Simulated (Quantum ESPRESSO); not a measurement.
# Dipole at the next field: 1T-CaF2, 2 layers, AA' stacking

How the rows were computed: Quantum ESPRESSO 7.5, LDA, GBRV ultrasoft; sawtooth field along the normal with dipole correction, ions clamped, threshold 1e-9 Ry; cell area 11.482 Å².

| field (V/Å) | dipole (e Å a cell) |
| --- | --- |
| 0 | −0.03056 |
| 0.1 | −0.00502 |
| 0.2 | 0.02057 |

**Question.** What is the dipole at 0.4 V/Å, and what electrostatic thickness 4πα/A follows from the rows?

**Fit.** The slope is (0.02057 − (−0.03056))/0.2 = 0.2556 e Å²/V, so 4πα/A = 180.95 × 0.2556/11.482 = 4.03 Å. Linear response gives p = −0.03056 + 0.2556 × (0.4) = 0.07170 e Å; a parabola through the three rows gives 0.07190.

What the calculation gave: p = 0.07176 e Å. The line misses by 0.1 % of the induced dipole and the parabola by 0.1 %. The response is linear over this range.

**Limits.** Electrons alone respond; local and semilocal functionals tend to overscreen.

Wall times in the study that this comes from, which may hold more runs than are used here (Quantum ESPRESSO's pw.x, SCF, LDA, CaF2, 6 atoms, k-mesh 12×12×1, cutoff 40 Ry): 4 runs, 62 to 82 s each, on 4 MPI ranks of Arm Neoverse V2, shared host.
